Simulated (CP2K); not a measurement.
Two runs for the S L₂,₃ edge of sulfuryl fluoride. Run A: CP2K XAS_TDP, all-electron GAPW, PBEh(45%), aug-cc-pVTZ, TDA, ZORA, spin–orbit coupling. Run B differs in one setting.

First lines with a strength over 0.0003. A:

```csv
atom,energy (eV),states,"strength, one atom"
S2 (bonded to 2 F and 2 O),168.49,1,0.0003
,168.81,2,0.0093
,168.91,1,0.0060
,168.97,2,0.0008
,169.07,2,0.0006
```

B:

```csv
atom,energy (eV),states,"strength, one atom"
S2 (bonded to 2 F and 2 O),165.13,1,0.0031
,165.15,1,0.0068
,165.21,1,0.0065
,165.87,1,0.0004
,166.11,1,0.0026
```

Q: Which was it: GW2X switched on, the functional, the basis?

The functional (functional from PBEh(45%) to PBE0; the lines alone don't name the new value). A functional moves all lines by electronvolts and changes their spacings and strengths. The lowest line over the strength cut lies at 165.13 eV, against 168.49 eV (PBEh(45%), aug-cc-pVTZ).

What the underlying runs cost (CP2K, core-level spectrum, F2O2S, 5 atoms, basis aug-cc-pVTZ), all on 2 threads of Arm Neoverse V1, shared host:

| level | wall time |
| --- | --- |
| PBEh(45%), all-electron | 89 s |
| PBE0, all-electron | 84 s |

[Banner, clock and machine lines of the logs are left out without a mark of their own.]

[Logs are printed without paths, hosts, clocks, repeated set-up lines and the standing remarks that a program may print on its own settings, such as how far it seeks lower states.]

[Hosts, paths, dates, database ids (printed as entryN), source tags and the programs' standing remarks are cut or masked in the printed files.]
